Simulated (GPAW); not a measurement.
# RhI3 monolayer in an electric field, part 2 of 2

Wanted: the out-of-plane polarisability of RhI3 monolayer.

GPAW 26.7.0; GPAW, PAW setups; layer in a repeated cell with vacuum, relaxation of atoms and in-plane cell (the session's first sound run).

So far, dipole along the normal (e·Å): step 2 (relaxation) -1.7e-4; step 3 (plane waves, PBE) 2.4e-4; step 4 (In a field) -0.246.

## (5) Field on

Input file run.py:

```python
import json
import numpy as np
from ase import Atoms
from gpaw import GPAW, PW
from gpaw.external import ConstantElectricField

slab = Atoms(
    ['I', 'I', 'I', 'Rh', 'Rh', 'I', 'I', 'I'],
    positions=[
        [4.45957, -0.00000, 9.00000],
        [-2.22979, 3.86211, 9.00000],
        [1.24331, 2.15349, 9.00000],
        [0.00000, 4.01039, 10.51545],
        [3.47310, 2.00519, 10.51545],
        [2.48663, 0.00000, 12.03089],
        [-1.24331, 2.15349, 12.03089],
        [2.22979, 3.86211, 12.03089]],
    cell=[[6.9462, 0.0, 0.0], [-3.4731, 6.01559, 0.0], [0.0, 0.0, 21.0309]],
    pbc=[True, True, False])

slab.calc = GPAW(mode=PW(400), xc='PBE', kpts={'size': (6, 6, 1), 'gamma': True},
                 occupations={'name': 'fermi-dirac', 'width': 0.05}, nbands='160%',
                 convergence={'density': 1e-05}, maxiter=200,
                 poissonsolver={'dipolelayer': 'xy'},
                 external=ConstantElectricField(-0.1, [0, 0, 1]),
                 symmetry={'tolerance': 1e-3}, txt='slab.txt')
result = {}
energy = slab.get_potential_energy()
fermi = slab.calc.get_fermi_level()
v = slab.calc.get_electrostatic_potential().mean((0, 1)) - fermi
n = slab.calc.get_pseudo_density().mean((0, 1))
L = slab.cell[2, 2]
z = np.arange(len(v)) * L / len(v)
low, high = slab.positions[:, 2].min(), slab.positions[:, 2].max()
below, above = np.interp([low - 6.8, high + 6.8], z, v)
slopes = [np.interp(x, z, np.gradient(v, z)) for x in (low - 6.8, high + 6.8)]
eps = np.array([[slab.calc.get_eigenvalues(k, s) for k in range(len(slab.calc.get_ibz_k_points()))]
                for s in range(slab.calc.get_number_of_spins())]) - fermi
top, bottom = eps[eps < 0].max(), eps[eps > 0].min()
dipole = slab.get_dipole_moment()[2]
print(f'energy {energy:.4f} eV, Fermi level {fermi:.4f} eV, dipole {dipole:.5f} e A')
print(f'potential 6.8 A off the faces, from the Fermi level: lower {below:.4f} eV, upper {above:.4f} eV')
print(f'slope of the potential there: lower {slopes[0]:.5f}, upper {slopes[1]:.5f} eV/A')
print(f'nearest levels on the mesh: {top:.4f} and {bottom:.4f} eV')
print('magnetic moment', round(slab.get_magnetic_moment(), 3))
result.update(energy=energy, fermi=fermi, dipole=dipole, below=below, above=above, slopes=slopes, edges=[top, bottom],
              z=z.tolist(), v=v.tolist(), n=n.tolist(), positions=slab.positions.tolist(),
              forces=slab.get_forces(apply_constraint=False).tolist(), moments=slab.get_magnetic_moments().tolist())
json.dump(result, open('result.json', 'w'))
```

Run with:

```
> OMP_NUM_THREADS=1 OPENBLAS_NUM_THREADS=1 python run.py
```

The job ended after 11 min (1 thread of Arm Neoverse V1, shared host; peak memory 0.76 GiB).

This step gave:

```yaml
dipole_along_the_normal: -0.1229 e·Å
levels_nearest_the_fermi_level_on_the_mesh: -0.6183, 0.6306 eV from the Fermi level
potential_below_the_slab_the_applied_field_s_own_ramp_left_out: 4.711 eV from the Fermi level
potential_above_the_slab_the_applied_field_s_own_ramp_left_out: 5.243 eV from the Fermi level
```

Electrostatic potential energy of an electron (without an applied field's), less the Fermi level, planar mean against z:

```
z (Å)  electrostatic potential energy of an electron (without an applied field's), less the Fermi level, planar mean (eV)
  0.0                                                                                                                4.98
  0.5                                                                                                                4.71
  1.0                                                                                                                4.71
  1.5                                                                                                                4.71
  2.0                                                                                                                4.71
  2.5                                                                                                                4.71
  3.0                                                                                                                4.71
  3.5                                                                                                                4.71
  4.0                                                                                                                4.71
  4.5                                                                                                                4.71
  5.0                                                                                                                4.71
  5.5                                                                                                                4.71
  6.0                                                                                                                4.70
  6.5                                                                                                                4.67
  7.0                                                                                                                4.55
  7.5                                                                                                                4.02
  8.0                                                                                                                1.76
  8.5                                                                                                               -6.27
  9.0                                                                                                               -15.9
  9.5                                                                                                               -7.24
 10.0                                                                                                               -2.83
 10.5                                                                                                               -5.36
 11.0                                                                                                               -2.87
 11.5                                                                                                               -6.39
 12.0                                                                                                               -15.6
 12.5                                                                                                               -6.68
 13.0                                                                                                                1.95
 13.5                                                                                                                4.45
 14.0                                                                                                                5.05
 14.5                                                                                                                5.20
 15.0                                                                                                                5.23
 15.5                                                                                                                5.24
 16.0                                                                                                                5.24
 16.5                                                                                                                5.24
 17.0                                                                                                                5.24
 17.5                                                                                                                5.24
 18.0                                                                                                                5.24
 18.5                                                                                                                5.24
 19.0                                                                                                                5.24
 19.5                                                                                                                5.24
 20.0                                                                                                                5.24
 20.5                                                                                                                5.24
```

The dipole is now -0.123 e Å, against 2.4e-4 in the run without a field.

## (6) In a field

run.py: that of step 5 with these lines changed.

```diff
@@ -24,3 +24,3 @@
                  poissonsolver={'dipolelayer': 'xy'},
-                 external=ConstantElectricField(-0.1, [0, 0, 1]),
+                 external=ConstantElectricField(-0.05, [0, 0, 1]),
                  symmetry={'tolerance': 1e-3}, txt='slab.txt')
```

The job ended after 11 min (1 thread; peak memory 0.76 GiB).

The electrostatic potential energy of an electron (without an applied field's), less the Fermi level, planar mean by z:

```csv
z (Å),"electrostatic potential energy of an electron (without an applied field's), less the Fermi level, planar mean (eV)"
0.0,4.98
0.5,4.84
1.0,4.84
1.5,4.84
2.0,4.84
2.5,4.84
3.0,4.84
3.5,4.84
4.0,4.84
4.5,4.84
5.0,4.84
5.5,4.84
6.0,4.83
6.5,4.80
7.0,4.68
7.5,4.15
8.0,1.87
8.5,-6.17
9.0,-15.9
9.5,-7.19
10.0,-2.81
10.5,-5.36
11.0,-2.89
11.5,-6.44
12.0,-15.7
12.5,-6.77
13.0,1.84
13.5,4.33
14.0,4.92
14.5,5.06
15.0,5.10
15.5,5.11
16.0,5.11
16.5,5.11
17.0,5.11
17.5,5.11
18.0,5.11
18.5,5.11
19.0,5.11
19.5,5.11
20.0,5.11
20.5,5.11
```

## (7) Field on

run.py: that of step 6 with these lines changed.

```diff
@@ -24,3 +24,3 @@
                  poissonsolver={'dipolelayer': 'xy'},
-                 external=ConstantElectricField(-0.05, [0, 0, 1]),
+                 external=ConstantElectricField(0.05, [0, 0, 1]),
                  symmetry={'tolerance': 1e-3}, txt='slab.txt')
```

Wall time 12 min (1 thread); peak memory 0.76 GiB.

Electrostatic potential energy of an electron (without an applied field's), less the Fermi level, planar mean against z:

```
z (Å)  electrostatic potential energy of an electron (without an applied field's), less the Fermi level, planar mean (eV)
  0.0                                                                                                                4.98
  0.5                                                                                                                5.11
  1.0                                                                                                                5.11
  1.5                                                                                                                5.11
  2.0                                                                                                                5.11
  2.5                                                                                                                5.11
  3.0                                                                                                                5.11
  3.5                                                                                                                5.11
  4.0                                                                                                                5.11
  4.5                                                                                                                5.11
  5.0                                                                                                                5.11
  5.5                                                                                                                5.11
  6.0                                                                                                                5.10
  6.5                                                                                                                5.07
  7.0                                                                                                                4.94
  7.5                                                                                                                4.40
  8.0                                                                                                                2.09
  8.5                                                                                                               -5.98
  9.0                                                                                                               -15.7
  9.5                                                                                                               -7.09
 10.0                                                                                                               -2.76
 10.5                                                                                                               -5.36
 11.0                                                                                                               -2.93
 11.5                                                                                                               -6.53
 12.0                                                                                                               -15.8
 12.5                                                                                                               -6.96
 13.0                                                                                                                1.61
 13.5                                                                                                                4.08
 14.0                                                                                                                4.66
 14.5                                                                                                                4.80
 15.0                                                                                                                4.83
 15.5                                                                                                                4.84
 16.0                                                                                                                4.84
 16.5                                                                                                                4.84
 17.0                                                                                                                4.84
 17.5                                                                                                                4.84
 18.0                                                                                                                4.84
 18.5                                                                                                                4.84
 19.0                                                                                                                4.84
 19.5                                                                                                                4.84
 20.0                                                                                                                4.84
 20.5                                                                                                                4.84
```

## (8) In a field

run.py: that of step 7 with these lines changed.

```diff
@@ -24,3 +24,3 @@
                  poissonsolver={'dipolelayer': 'xy'},
-                 external=ConstantElectricField(0.05, [0, 0, 1]),
+                 external=ConstantElectricField(0.1, [0, 0, 1]),
                  symmetry={'tolerance': 1e-3}, txt='slab.txt')
```

Run time: 11 min. Hardware: 1 thread; peak memory 0.76 GiB.

Electrostatic potential energy of an electron (without an applied field's), less the Fermi level, planar mean against z:

```csv
z (Å),"electrostatic potential energy of an electron (without an applied field's), less the Fermi level, planar mean (eV)"
0.0,4.98
0.5,5.24
1.0,5.24
1.5,5.24
2.0,5.24
2.5,5.24
3.0,5.24
3.5,5.24
4.0,5.24
4.5,5.24
5.0,5.24
5.5,5.24
6.0,5.23
6.5,5.20
7.0,5.07
7.5,4.52
8.0,2.20
8.5,-5.89
9.0,-15.7
9.5,-7.04
10.0,-2.74
10.5,-5.36
11.0,-2.96
11.5,-6.58
12.0,-15.9
12.5,-7.05
13.0,1.50
13.5,3.96
14.0,4.54
14.5,4.67
15.0,4.70
15.5,4.71
16.0,4.71
16.5,4.71
17.0,4.71
17.5,4.71
18.0,4.71
18.5,4.71
19.0,4.71
19.5,4.71
20.0,4.71
20.5,4.71
```

The dipole is now 0.123 e Å, against 2.4e-4 in the run without a field.

## (9) Field on

run.py: that of step 8 with these lines changed.

```diff
@@ -24,3 +24,3 @@
                  poissonsolver={'dipolelayer': 'xy'},
-                 external=ConstantElectricField(0.1, [0, 0, 1]),
+                 external=ConstantElectricField(0.2, [0, 0, 1]),
                  symmetry={'tolerance': 1e-3}, txt='slab.txt')
```

Wall time 13 min (1 thread); peak memory 0.76 GiB.

The dipole is now 0.246 e Å, against 2.4e-4 in the run without a field.

## (10) Field on

run.py: that of step 9 with these lines changed.

```diff
@@ -24,3 +24,3 @@
                  poissonsolver={'dipolelayer': 'xy'},
-                 external=ConstantElectricField(0.2, [0, 0, 1]),
+                 external=ConstantElectricField(0.3, [0, 0, 1]),
                  symmetry={'tolerance': 1e-3}, txt='slab.txt')
```

It took 13 min on 1 thread; peak memory 0.76 GiB.

The dipole is now 0.369 e Å, against 2.4e-4 in the run without a field.

## (11) The series

The members are put on one axis.

This step: induced dipole against applied field (GPAW 26.7.0).

The dipole along the normal by field:

| field (V/Å) | dipole along the normal (e·Å) |
| --- | --- |
| -0.200 | -0.246 |
| -0.100 | -0.123 |
| -0.050 | -0.0614 |
| 0.000 | 2.4e-4 |
| 0.050 | 0.0614 |
| 0.100 | 0.123 |
| 0.200 | 0.246 |
| 0.300 | 0.369 |

## (12) Summary of results

```json
{
 "work function, both faces (Fermi level placed in the gap by the smearing)": "4.98 eV",
 "ionisation energy from the upper face (highest filled level on the mesh)": "5.60 eV",
 "electron affinity from the upper face (lowest empty Kohn-Sham level on the mesh)": "4.35 eV",
 "dipole along the normal": "2.4e-4 e Å, near the numerical noise",
 "induced dipole per field": "1.23 e Å per V/Å",
 "out-of-plane polarisability per area, α/(ε0 A)": "5.32 Å"
}
```

**Reading.** The field induces 1.23 e Å per V/Å, a polarisable thickness α/(ε0 A) of 5.32 Å beside 3.03 Å between the outermost nuclei. A perfect conductor would give the distance between its two image planes; a dielectric of thickness t gives t(1 - 1/ε). The levels nearest the Fermi level on the mesh lie 1.25 eV apart, so the slab is gapped there: the smearing puts the Fermi level inside the gap, and from either face the ionisation energy is the work function plus 0.62 eV. Both are Kohn-Sham levels on the mesh, and semilocal gaps are too small, so the affinity tends to come out too large and the ionisation energy too small. The induced dipole is linear in the field over this range. With elements this heavy, spin-orbit coupling can move band edges by tenths of an eV. The small printed dipole stands for a step of -1.0 meV from the lower to the upper face, and the probes find 1.3 meV; values this small are near the numerical noise of both. The layer's cell and atoms come from the relaxation; spin-orbit coupling and temperature are left out.

[Logs are printed without paths, hosts, clocks, repeated set-up lines and the standing remarks that a program may print on its own settings, such as how far it seeks lower states.]

[Hosts, paths, dates, database ids (printed as entryN), source tags and the programs' standing remarks are cut or masked in the printed files.]
